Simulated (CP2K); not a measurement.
Consider trans-1,2-dichloroethylene at its PBE geometry (Å).

```xyz
6

Cl    2.1239    0.3699   -0.0020
C     0.5583   -0.3666    0.0009
C    -0.5583    0.3666   -0.0009
Cl   -2.1239   -0.3699    0.0020
H     0.5668   -1.4545    0.0040
H    -0.5668    1.4545   -0.0040
```

Method: CP2K XAS_TDP, all-electron GAPW, PBEh(45%), aug-pc-1, TDA, GW2X-corrected core level, ZORA, spin–orbit coupling.

Q: Where do the Cl L₂,₃-edge lines lie, and how strong are they?

Leading lines: Cl1 203.09 eV. The leading line of an atom is its first one with 35 % of the strongest within 2.5 eV of its lowest line over the strength cut. Core ionisation energies at this level: Cl1 207.44/207.59/209.02 eV; the 2p½ level lies 1.50 eV above the 2p3/2 pair.

The first six lines of each atom with a strength over 0.0003:

```csv
atom,energy (eV),states,"strength, one atom",above the computed threshold
"Cl1 (bonded to C), 2 alike",203.09,2,0.0070,
,204.40,1,0.0003,
,204.59,2,0.0051,
,205.59,2,0.0006,
,205.71,1,0.0018,
,205.97,1,0.0003,
```

Lines are vertical, at one geometry, with no vibrational structure. GW2X ionisation energies and lines can be off by 1 to 2 eV either way, and a good line position may hide errors that cancel. Rydberg lines, and the discretised continuum above threshold, depend on the basis and the box.

Cost of the run (CP2K, core-level spectrum, PBEh(45%), all-electron, C2H2Cl2, 6 atoms, basis aug-pc-1): 15 s of wall time on 2 threads of Arm Neoverse V2, shared host.

[Banner, clock and machine lines of the logs are left out without a mark of their own.]

[Logs are printed without paths, hosts, clocks, repeated set-up lines and the standing remarks that a program may print on its own settings, such as how far it seeks lower states.]

[Hosts, paths, dates, database ids (printed as entryN), source tags and the programs' standing remarks are cut or masked in the printed files.]
